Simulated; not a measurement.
Computed results, one entry a study.

Lattice dynamics of Y2CF2 monolayer. The cell holds 5 atoms: 1 C, 2 Y and 2 F. Cell: a = 3.534 Å, b = 3.534 Å, c = 33.200 Å, α = 90.0°, β = 90.0°, γ = 120.0°. Vacuum lies along c. The calculation used DFT PBEsol, scalar-relativistic, plane waves, PAW; PAW set soft_1, with cutoff 420 eV, 12×12×1 k-mesh, 6×6×1 q-mesh, fixed occupations, PAW set soft 1 in one of its runs. The space group after relaxation (within 0.01 Å) is P-3m1. The area per atom is 2.16 Å² and the gap on the k-mesh is 1.06 eV. The highest optical mode at the zone centre (no LO-TO term) is 611 cm⁻¹, the lowest optical zone-centre mode is 124 cm⁻¹ and the largest Born charge (third of the trace) is -3.70 e. The lowest mode on the q mesh (acoustic modes at Γ apart) is 41.6 cm⁻¹. The highest frequency on the path or at a solved wavevector is 611 cm⁻¹. The zero-point energy per atom is 49.3 meV, the heat capacity at 300 K is 21.5 J/(mol atoms K) and the vibrational entropy at 300 K is 24.0 J/(mol atoms K). The imaginary modes on the 6×6×1 q mesh are none. It took 5 runs, 51 min in all on 4 threads of Arm Neoverse V1, shared host (the runs of this entry). The structure is a minimum as far as tested: no mode is imaginary at the 7 irreducible wavevectors of the 6×6×1 mesh, and the softest away from the acoustic zeros lies at 42 cm⁻¹. Without the field, the optical modes at Γ span 124 to 611 cm⁻¹. Values taken over the cell's volume include its vacuum. The program's warnings: metallic iterate, phonon interpolation lacks quadrupole term and symmetry narrowed by fft grid. In a sheet or slab the interpolated bending branch near Γ is rough, since the rotational sum rule isn't imposed. The PAW files were made for PBE and serve the other functionals too. The starting cell was built on a prototype and not taken from a measurement. These are harmonic frequencies at zero temperature: anharmonic shifts, linewidths and thermal expansion are left out.

```xyz
5
Lattice="3.5343 0.0000 0.0000 -1.7671 3.0608 0.0000 0.0000 0.0000 33.2000" Properties=species:S:1:pos:R:3
C     0.0000    0.0000   10.0000
Y     0.0000    2.0405   11.3646
Y     1.7671    1.0203    8.6354
F     1.7671    1.0203   12.5149
F     0.0000    2.0405    7.4851
```

[Logs are printed without paths, hosts, clocks, repeated set-up lines and the standing remarks that a program may print on its own settings, such as how far it seeks lower states.]

[Hosts, paths, dates, database ids (printed as entryN), source tags and the programs' standing remarks are cut or masked in the printed files.]
